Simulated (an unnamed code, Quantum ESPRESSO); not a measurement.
# Charging Pb(111), 4 layers, one monolayer of F on fcc sites, part 2 of 6

Wanted: the capacitance of Pb(111), 4 layers, one monolayer of F on fcc sites by the effective screening medium.

Quantum ESPRESSO 7.5; plane-wave DFT, PBE, GBRV ultrasoft pseudopotentials; geometry by the unnamed code with PAW datasets.

So far. Step 2 (Geometry from the unnamed code): The relaxation lowers the energy by 294 meV an atom. Held were the atoms numbered 1 and 2; the forces quoted are those on the free ones.

### Step 3. Ground state: charge -0.0318 e

ESM with bc3 puts vacuum below and a metal electrode at the cell's upper end, z = c/2, which holds the counter charge and sets the zero of potential. tot_charge counts missing electrons, so a negative value adds electrons. The energies and forces that the log prints for charged cells are not used here.

Level of this step: plane-wave DFT, PBE, GBRV ultrasoft pseudopotentials (Quantum ESPRESSO 7.5).

q0.in

```
&control
  prefix = 'q0'
  outdir = './out'
  pseudo_dir = './pseudo'
  calculation = 'scf'
  tprnfor = .true.
/
&system
  ibrav = 0
  nat = 5
  ntyp = 2
  ecutwfc = 40
  ecutrho = 200
  occupations = 'smearing'
  smearing = 'mv'
  degauss = 0.02
  assume_isolated = 'esm'
  esm_bc = 'bc3'
  tot_charge = -0.0318
/
&electrons
  conv_thr = 1e-08
  mixing_beta = 0.4
  electron_maxstep = 120
  mixing_mode = 'local-TF'
/
ATOMIC_SPECIES
  Pb  207.2000  pb_pbe_v1.uspp.F.UPF
  F   18.9984  f_pbe_v1.4.uspp.F.UPF
CELL_PARAMETERS angstrom
  3.50017856689006 0.00000000002887 0.00000000000000
  1.75008928342003 3.03124355672304 0.00000000000000
  0.00000000000000 0.00000000000000 26.57365149750000
ATOMIC_POSITIONS crystal
  Pb  -0.000000000000 -0.000000000000 -0.094504945922
  Pb  0.333333333333 0.333333333333 0.013040824878
  Pb  0.666666666667 0.666666666667 0.125716959778
  Pb  -0.000000000000 -0.000000000000 0.241240872613
  F   0.333333333333 0.333333333333 0.293679681110
K_POINTS automatic
  12 12 1 0 0 0
```

Launch:

```console
$ OMP_NUM_THREADS=1 mpirun -n 4 pw.x -nk 4 -in q0.in > q0.out
```

The log of the run:

```text
Program PWSCF v.7.5 starts
[citation notice left out]

     Parallel version (MPI & OpenMP), running on       4 processor cores
     Number of MPI processes:                 4
     Threads/MPI process:                     1

     MPI processes distributed on     1 nodes
[...]
Current dimensions of program PWSCF are:
     Max number of different atomic species (ntypx) = 10
     Max number of k-points (npk) =  40000
     Max angular momentum in pseudopotentials (lmaxx) =  4
     Message from routine setup:
     using ibrav=0 with symmetry is DISCOURAGED, use correct ibrav instead

     K-points division:     npool     =       4
     Subspace diagonalization in iterative solution of the eigenvalue problem:
     a serial algorithm will be used

     G-vector sticks info
     --------------------
     sticks:   dense  smooth     PW     G-vecs:    dense   smooth      PW
     Sum         595     475    151                90749    64877   11351

     Using Slab Decomposition

     bravais-lattice index     =            0
     lattice parameter (alat)  =       6.6144  a.u.
     unit-cell volume          =    1902.6498 (a.u.)^3
     number of atoms/cell      =            5
     number of atomic types    =            2
     number of electrons       =        63.03
     number of Kohn-Sham states=           38
     kinetic-energy cutoff     =      40.0000  Ry
     charge density cutoff     =     200.0000  Ry
     scf convergence threshold =      1.0E-08
     mixing beta               =       0.4000
     number of iterations used =            8  local-TF  mixing
     Exchange-correlation=  SLA  PW   PBX  PBC
                           (   1   4   3   4   0   0   0)

     Effective Screening Medium Method
     =================================
     Boundary Conditions: Vacuum-Slab-Metal
     total charge in unit cell        =  -0.0318
     grid points for fit at edges     =        4

     celldm(1)=   6.614379  celldm(2)=   0.000000  celldm(3)=   0.000000
     celldm(4)=   0.000000  celldm(5)=   0.000000  celldm(6)=   0.000000

     crystal axes: (cart. coord. in units of alat)
               a(1) = (   1.000000   0.000000   0.000000 )
               a(2) = (   0.500000   0.866025   0.000000 )
               a(3) = (   0.000000   0.000000   7.592085 )

     reciprocal axes: (cart. coord. in units 2 pi/alat)
               b(1) = (  1.000000 -0.577350  0.000000 )
               b(2) = ( -0.000000  1.154701  0.000000 )
               b(3) = (  0.000000  0.000000  0.131716 )

     PseudoPot. # 1 for Pb read from file:
     ./pseudo/pb_pbe_v1.uspp.F.UPF
     Pseudo is Ultrasoft + core correction, Zval = 14.0
     Generated by new atomic code, or converted to UPF format
     Using radial grid of  899 points,  6 beta functions with:
                l(1) =   0
                l(2) =   0
                l(3) =   1
                l(4) =   1
                l(5) =   2
                l(6) =   2
     Q(r) pseudized with  6 coefficients,  rinner =    1.000   1.000   1.000
                                                       1.000   1.000

     PseudoPot. # 2 for F  read from file:
     ./pseudo/f_pbe_v1.4.uspp.F.UPF
     Pseudo is Ultrasoft, Zval =  7.0
     Generated by new atomic code, or converted to UPF format
     Using radial grid of  799 points,  4 beta functions with:
                l(1) =   0
                l(2) =   0
                l(3) =   1
                l(4) =   1
     Q(r) pseudized with  8 coefficients,  rinner =    0.950   0.950   0.950

     atomic species   valence    mass     pseudopotential
     Pb               14.00   207.20000     Pb( 1.00)
     F                 7.00    18.99840     F ( 1.00)

      6 Sym. Ops. (no inversion) found

   Cartesian axes

     site n.     atom                  positions (alat units)
         1        Pb     tau(   1) = (  -0.0000000  -0.0000000  -0.7174895  )
         2        Pb     tau(   2) = (   0.5000000   0.2886751   0.0990070  )
         3        Pb     tau(   3) = (   1.0000000   0.5773503   0.9544538  )
         4        Pb     tau(   4) = (   0.0000000   0.0000000   1.8315211  )
         5        F      tau(   5) = (   0.5000000   0.2886751   2.2296410  )

     number of k points=    19  Marzari-Vanderbilt smearing, width (Ry)=  0.0200
                       cart. coord. in units 2pi/alat
        k(    1) = (   0.0000000   0.0000000   0.0000000), wk =   0.0138889
        k(    2) = (  -0.0000000   0.0962250   0.0000000), wk =   0.0833333
        k(    3) = (  -0.0000000   0.1924501   0.0000000), wk =   0.0833333
        k(    4) = (  -0.0000000   0.2886751   0.0000000), wk =   0.0833333
        k(    5) = (  -0.0000000   0.3849002   0.0000000), wk =   0.0833333
        k(    6) = (  -0.0000000   0.4811252   0.0000000), wk =   0.0833333
        k(    7) = (   0.0000000  -0.5773503   0.0000000), wk =   0.0416667
        k(    8) = (   0.0833333   0.1443376   0.0000000), wk =   0.0833333
        k(    9) = (   0.0833333   0.2405626   0.0000000), wk =   0.1666667
        k(   10) = (   0.0833333   0.3367877   0.0000000), wk =   0.1666667
[...]
k(   19) = (   0.3333333  -0.5773503   0.0000000), wk =   0.0277778

     Dense  grid:    90749 G-vectors     FFT dimensions: (  30,  30, 240)

     Smooth grid:    64877 G-vectors     FFT dimensions: (  27,  27, 216)

     Check: negative core charge=   -0.000007

     Initial potential from superposition of free atoms

     starting charge      62.9906, renormalised to      63.0318

     negative rho (up, down):  6.894E-02 0.000E+00
     Starting wfcs are   40 randomized atomic wfcs

     Self-consistent Calculation

     iteration #  1     ecut=    40.00 Ry     beta= 0.40
     Davidson diagonalization with overlap
     ethr =  1.00E-02,  avg # of iterations =  1.0

     negative rho (up, down):  6.872E-02 0.000E+00

     total energy              =    -705.23389430 Ry
     estimated scf accuracy    <       2.69342026 Ry

     iteration #  2     ecut=    40.00 Ry     beta= 0.40
[...]
negative rho (up, down):  7.608E-02 0.000E+00

[...]
total energy              =    -705.07745783 Ry
     estimated scf accuracy    <       1.49294348 Ry

     iteration #  3     ecut=    40.00 Ry     beta= 0.40
[...]
c_bands:  2 eigenvalues not converged
     c_bands:  4 eigenvalues not converged
     c_bands:  2 eigenvalues not converged
     c_bands:  2 eigenvalues not converged
[...]
negative rho (up, down):  7.253E-02 0.000E+00

[...]
total energy              =    -705.28245794 Ry
     estimated scf accuracy    <       0.00421865 Ry

     iteration # 12     ecut=    40.00 Ry     beta= 0.40
[...]
c_bands:  1 eigenvalues not converged
[...]
negative rho (up, down):  7.229E-02 0.000E+00

[...]
total energy              =    -705.28203186 Ry
     estimated scf accuracy    <       0.00251146 Ry

     iteration # 13     ecut=    40.00 Ry     beta= 0.40
[...]
negative rho (up, down):  7.137E-02 0.000E+00

[...]
total energy              =    -705.28058771 Ry
     estimated scf accuracy    <       0.00152889 Ry

     iteration # 14     ecut=    40.00 Ry     beta= 0.40
[...]
c_bands:  1 eigenvalues not converged
     c_bands:  1 eigenvalues not converged
[...]
negative rho (up, down):  7.129E-02 0.000E+00

[...]
total energy              =    -705.28130213 Ry
     estimated scf accuracy    <       0.00022702 Ry

[...]
iteration # 30     ecut=    40.00 Ry     beta= 0.40
[...]
negative rho (up, down):  7.036E-02 0.000E+00

[...]
total energy              =    -705.28321529 Ry
     estimated scf accuracy    <       0.00000130 Ry

     iteration # 31     ecut=    40.00 Ry     beta= 0.40
[...]
c_bands:  3 eigenvalues not converged
[...]
negative rho (up, down):  7.031E-02 0.000E+00

[...]
total energy              =    -705.28324852 Ry
     estimated scf accuracy    <       0.00000123 Ry

     iteration # 32     ecut=    40.00 Ry     beta= 0.40
[...]
negative rho (up, down):  7.024E-02 0.000E+00

[...]
total energy              =    -705.28323838 Ry
     estimated scf accuracy    <       0.00000070 Ry

     iteration # 33     ecut=    40.00 Ry     beta= 0.40
[...]
negative rho (up, down):  7.022E-02 0.000E+00

[...]
total energy              =    -705.28325057 Ry
     estimated scf accuracy    <       0.00000007 Ry

     iteration # 34     ecut=    40.00 Ry     beta= 0.40
[...]
c_bands:  5 eigenvalues not converged
     c_bands:  5 eigenvalues not converged
     c_bands:  5 eigenvalues not converged
[...]
negative rho (up, down):  7.025E-02 0.000E+00

[...]
total energy              =    -705.28324822 Ry
     estimated scf accuracy    <       0.00000003 Ry

     iteration # 35     ecut=    40.00 Ry     beta= 0.40
[...]
c_bands:  2 eigenvalues not converged
     c_bands:  1 eigenvalues not converged
     c_bands:  3 eigenvalues not converged
[...]
negative rho (up, down):  7.024E-02 0.000E+00

[...]
total energy              =    -705.28323603 Ry
     estimated scf accuracy    <       0.00000002 Ry

     iteration # 36     ecut=    40.00 Ry     beta= 0.40
[...]
c_bands:  1 eigenvalues not converged
[...]
negative rho (up, down):  7.023E-02 0.000E+00

[...]
total energy              =    -705.28323898 Ry
     estimated scf accuracy    <       0.00000003 Ry

     iteration # 37     ecut=    40.00 Ry     beta= 0.40
[...]
negative rho (up, down):  7.022E-02 0.000E+00

[...]
End of self-consistent calculation

          k = 0.0000 0.0000 0.0000 (  8225 PWs)   bands (ev):

   -26.6606 -20.6511 -20.6409 -20.6409 -20.4839 -20.4673 -20.4673 -20.4357
   -20.4357 -20.4324 -20.3980 -20.3980 -20.3108 -20.3108 -20.2874 -20.2683
   -20.2683 -20.2162 -20.2162 -20.0978 -20.0978 -14.6516 -13.9912 -13.0354
   -12.1216  -7.7844  -7.7844  -7.5951  -6.3916  -4.3609  -1.9898  -0.1610
     0.1713   0.9900   1.3637   2.5960   2.5962   2.6430

          k =-0.0000 0.0962 0.0000 (  8193 PWs)   bands (ev):

   -26.6556 -20.6477 -20.6330 -20.6243 -20.4774 -20.4709 -20.4698 -20.4418
   -20.4217 -20.4203 -20.3980 -20.3845 -20.3181 -20.3112 -20.2822 -20.2662
   -20.2558 -20.2222 -20.2145 -20.1070 -20.0990 -14.5347 -13.8838 -12.9424
   -12.0328  -7.8812  -7.8032  -7.5571  -6.2595  -4.2300  -1.8851  -0.0611
     0.2735   1.0570   1.2733   1.4431   1.8540   2.1263

          k =-0.0000 0.1925 0.0000 (  8173 PWs)   bands (ev):

   -26.6421 -20.6564 -20.5950 -20.5788 -20.4828 -20.4790 -20.4767 -20.4314
   -20.4238 -20.3806 -20.3802 -20.3550 -20.3331 -20.3034 -20.2930 -20.2572
   -20.2338 -20.2146 -20.1958 -20.1304 -20.1022 -14.1847 -13.5662 -12.6673
   -11.7678  -8.1011  -7.8551  -7.4652  -5.8911  -3.8913  -1.7242  -0.8263
    -0.3587   0.2328   0.5079   0.6893   1.1973   1.2664

          k =-0.0000 0.2887 0.0000 (  8114 PWs)   bands (ev):

   -26.6239 -20.6711 -20.5460 -20.5166 -20.5067 -20.4854 -20.4849 -20.4450
   -20.4068 -20.3850 -20.3593 -20.3271 -20.3126 -20.3011 -20.2691 -20.2616
   -20.2287 -20.1687 -20.1554 -20.1424 -20.1065 -13.6082 -13.0589 -12.2256
   -11.3393  -8.3426  -7.9276  -7.3627  -5.3416  -3.7243  -2.9197  -2.5014
    -1.4816  -1.1039  -0.3927   0.4296   0.8314   1.1627

          k =-0.0000 0.3849 0.0000 (  8092 PWs)   bands (ev):

   -26.6061 -20.6878 -20.5330 -20.5165 -20.4981 -20.4698 -20.4632 -20.4495
   -20.4255 -20.3935 -20.3665 -20.3360 -20.2874 -20.2597 -20.2580 -20.2299
   -20.1991 -20.1728 -20.1148 -20.1112 -20.0823 -12.8347 -12.4239 -11.6539
   -10.8096  -8.5461  -8.0020  -7.3110  -5.1888  -4.8941  -4.1782  -3.4080
    -2.8726  -1.7999  -0.3285  -0.2311   0.5679   1.0268

          k =-0.0000 0.4811 0.0000 (  8126 PWs)   bands (ev):

   -26.5933 -20.7011 -20.5517 -20.5142 -20.5049 -20.4755 -20.4528 -20.4401
   -20.4021 -20.4019 -20.3741 -20.3507 -20.2796 -20.2454 -20.2404 -20.2008
   -20.1671 -20.1564 -20.1140 -20.0779 -20.0374 -12.0070 -11.7796 -11.0591
   -10.3960  -8.6942  -8.0578  -7.3870  -6.4593  -5.6946  -5.1781  -4.0727
    -3.0594  -1.4833  -0.6513  -0.5747   0.1690   1.2396

[...]
the Fermi energy is    -3.3768 ev

!    total energy              =    -705.28323632 Ry
     estimated scf accuracy    <          5.5E-09 Ry
     smearing contrib. (-TS)   =       0.00125063 Ry
     internal energy E=F+TS    =    -705.28448696 Ry

     The total energy is F=E-TS. E is the sum of the following terms:
     one-electron contribution =  -43031.68278627 Ry
     hartree contribution      =   21531.31981823 Ry
     xc contribution           =    -262.84933066 Ry
     ewald contribution        =   21057.92781175 Ry

     convergence has been achieved in  37 iterations

     negative rho (up, down):  7.022E-02 0.000E+00

     Forces acting on atoms (cartesian axes, Ry/au):

     atom    1 type  1   force =     0.00000000    0.00000000    0.00094224
     atom    2 type  1   force =     0.00000000    0.00000000   -0.00120955
     atom    3 type  1   force =     0.00000000    0.00000000    0.00039648
     atom    4 type  1   force =     0.00000000    0.00000000   -0.00677179
     atom    5 type  2   force =     0.00000000    0.00000000    0.00674569

     Total force =     0.009689     Total SCF correction =     0.000257

[...]
=------------------------------------------------------------------------------=
   JOB DONE.
=------------------------------------------------------------------------------=
[...]
```

This step gave:

| Item | Value |
| --- | --- |
| Fermi energy | -3.377 eV |
| vacuum line at the lower end of the cell, over the Fermi level | 3.878 eV |
| slope of the potential above | -0.5410 eV/Å |
| vacuum line at the upper end of the cell, over the Fermi level | 3.377 eV |

The potential energy, planar mean oscillates, so the rows of the table below give means over windows of 2.99 Å about each position, cut where the curve ends. Its maxima inside the range that stand out by 2 % of the span (Å: eV): -1.1: 1.18, 1.9: 1.70, 4.9: 1.79, 7.4: -3.23, 9.1: 5.50. Its minima: -2.5: -16.1, 0.3: -16.2, 3.3: -16.0, 6.4: -16.6, 7.8: -3.84.

Electrostatic potential energy of an electron; zero at the Fermi level. The potential energy, planar mean by z; means over each step:

| z (Å) | potential energy, planar mean (eV) |
| --- | --- |
| -11.79 | 3.88 |
| -8.80 | 3.88 |
| -5.81 | 3.78 |
| -2.82 | -5.91 |
| 0.17 | -6.22 |
| 3.16 | -6.00 |
| 6.15 | -6.71 |
| 9.14 | 3.70 |
| 12.13 | 4.13 |

The run needed 37 iterations to bring the estimated error under 1e-08 Ry.

Inside the slab this potential holds the local part of the pseudopotentials, which can be repulsive at the nuclei; only its value in the vacuum has a meaning of its own.

Gauss's law asks for a slope of 180.95 q/A = -0.542 eV/Å in the gap; the run gives -0.541.

### Step 4. SCF with pw.x: charge -0.0159 e

The charge is stepped; where the run before has converged, its density is the start.

q1.in is the input of step 3 with these lines changed:

```diff
@@ -1,3 +1,3 @@
 &control
-  prefix = 'q0'
+  prefix = 'q1'
   outdir = './out'
@@ -18,3 +18,3 @@
   esm_bc = 'bc3'
-  tot_charge = -0.0318
+  tot_charge = -0.0159
 /
@@ -25,2 +25,3 @@
   mixing_mode = 'local-TF'
+  startingpot = 'file'
 /
```

Launch:

```console
$ cp -r out/q0.save out/q1.save
$ OMP_NUM_THREADS=1 mpirun -n 4 pw.x -nk 4 -in q1.in > q1.out
```

The log of the run:

```text
[banner, memory and clock lines left out]
Program PWSCF v.7.5 starts
[...]
Message from routine setup:
[...]
number of electrons       =        63.02
     number of Kohn-Sham states=           38
     kinetic-energy cutoff     =      40.0000  Ry
     charge density cutoff     =     200.0000  Ry
[...]
number of k points=    19  Marzari-Vanderbilt smearing, width (Ry)=  0.0200
[...]
Dense  grid:    90749 G-vectors     FFT dimensions: (  30,  30, 240)
[...]
The initial density is read from file :
[...]
negative rho (up, down):  7.020E-02 0.000E+00
     Starting wfcs are   40 randomized atomic wfcs
[...]
negative rho (up, down):  7.015E-02 0.000E+00
[...]
estimated scf accuracy    <       0.56306574 Ry
[...]
negative rho (up, down):  7.030E-02 0.000E+00
[...]
estimated scf accuracy    <       0.25539656 Ry
[...]
negative rho (up, down):  6.958E-02 0.000E+00
[...]
estimated scf accuracy    <       0.00597562 Ry
[...]
negative rho (up, down):  6.861E-02 0.000E+00
[...]
estimated scf accuracy    <       0.00863679 Ry
[...]
negative rho (up, down):  6.861E-02 0.000E+00
[...]
estimated scf accuracy    <       0.00207414 Ry
[...]
negative rho (up, down):  6.869E-02 0.000E+00
[...]
estimated scf accuracy    <       0.00206423 Ry
[...]
negative rho (up, down):  6.880E-02 0.000E+00
[...]
estimated scf accuracy    <       0.00184469 Ry
[...]
negative rho (up, down):  6.857E-02 0.000E+00
[...]
estimated scf accuracy    <       0.00127938 Ry
[...]
negative rho (up, down):  6.891E-02 0.000E+00
[...]
estimated scf accuracy    <       0.00074329 Ry
[...]
negative rho (up, down):  6.896E-02 0.000E+00
[...]
estimated scf accuracy    <       0.00061416 Ry
[...]
negative rho (up, down):  6.892E-02 0.000E+00
[...]
estimated scf accuracy    <       0.00058651 Ry
[...]
negative rho (up, down):  6.900E-02 0.000E+00
[...]
estimated scf accuracy    <       0.00007364 Ry
[...]
negative rho (up, down):  6.901E-02 0.000E+00
[...]
estimated scf accuracy    <       0.00014907 Ry
[...]
negative rho (up, down):  6.941E-02 0.000E+00
[...]
estimated scf accuracy    <       0.00013490 Ry
[...]
negative rho (up, down):  6.979E-02 0.000E+00
[...]
estimated scf accuracy    <       0.00004540 Ry
[...]
negative rho (up, down):  6.966E-02 0.000E+00
[...]
estimated scf accuracy    <       0.00002543 Ry
[...]
negative rho (up, down):  6.956E-02 0.000E+00
[...]
estimated scf accuracy    <       0.00000667 Ry
[...]
negative rho (up, down):  6.978E-02 0.000E+00
[...]
estimated scf accuracy    <       0.00000988 Ry
[...]
negative rho (up, down):  6.997E-02 0.000E+00
[...]
estimated scf accuracy    <       0.00000460 Ry
[...]
negative rho (up, down):  6.998E-02 0.000E+00
[...]
estimated scf accuracy    <       0.00000221 Ry
[...]
negative rho (up, down):  6.999E-02 0.000E+00
[...]
estimated scf accuracy    <       0.00000136 Ry
[...]
negative rho (up, down):  7.011E-02 0.000E+00
[...]
estimated scf accuracy    <       0.00000087 Ry
[...]
negative rho (up, down):  7.015E-02 0.000E+00
[...]
estimated scf accuracy    <       0.00000035 Ry
[...]
negative rho (up, down):  7.021E-02 0.000E+00
[...]
estimated scf accuracy    <       0.00000036 Ry
[...]
negative rho (up, down):  7.022E-02 0.000E+00
[...]
estimated scf accuracy    <       0.00000009 Ry
[...]
negative rho (up, down):  7.022E-02 0.000E+00
[...]
estimated scf accuracy    <       0.00000008 Ry
[...]
negative rho (up, down):  7.024E-02 0.000E+00
[...]
estimated scf accuracy    <       0.00000006 Ry
[...]
negative rho (up, down):  7.024E-02 0.000E+00
[...]
estimated scf accuracy    <       0.00000003 Ry
[...]
negative rho (up, down):  7.024E-02 0.000E+00
[...]
the Fermi energy is    -4.8086 ev
!    total energy              =    -705.27844906 Ry
     estimated scf accuracy    <          2.5E-09 Ry
     smearing contrib. (-TS)   =       0.00130841 Ry
     internal energy E=F+TS    =    -705.27975747 Ry
[...]
one-electron contribution =  -43025.12180433 Ry
     hartree contribution      =   21524.75265583 Ry
     xc contribution           =    -262.83842072 Ry
     ewald contribution        =   21057.92781175 Ry
     convergence has been achieved in  29 iterations
     negative rho (up, down):  7.024E-02 0.000E+00
[...]
Total force =     0.003923     Total SCF correction =     0.000176
[...]
```

Numbers from this step:

| Quantity | Value |
| --- | --- |
| Fermi energy | -4.809 eV |
| vacuum line at the lower end of the cell, over the Fermi level | 3.883 eV |
| slope of the potential above | -0.2705 eV/Å |
| vacuum line at the upper end of the cell, over the Fermi level | 4.809 eV |

The electrode's potential over the Fermi level goes from 3.377 to 4.809 eV, the far face's from 3.878 to 3.883 eV.

[end of part 2 of 6]

[Logs are printed without paths, hosts, clocks, repeated set-up lines and the standing remarks that a program may print on its own settings, such as how far it seeks lower states.]

[Hosts, paths, dates, database ids (printed as entryN), source tags and the programs' standing remarks are cut or masked in the printed files.]

[Maps of the electrostatic potential energy from the unnamed code leave out the sawtooth potential of an applied field or a dipole correction, so their vacuum need not be flat; planar profiles and work functions include it.]
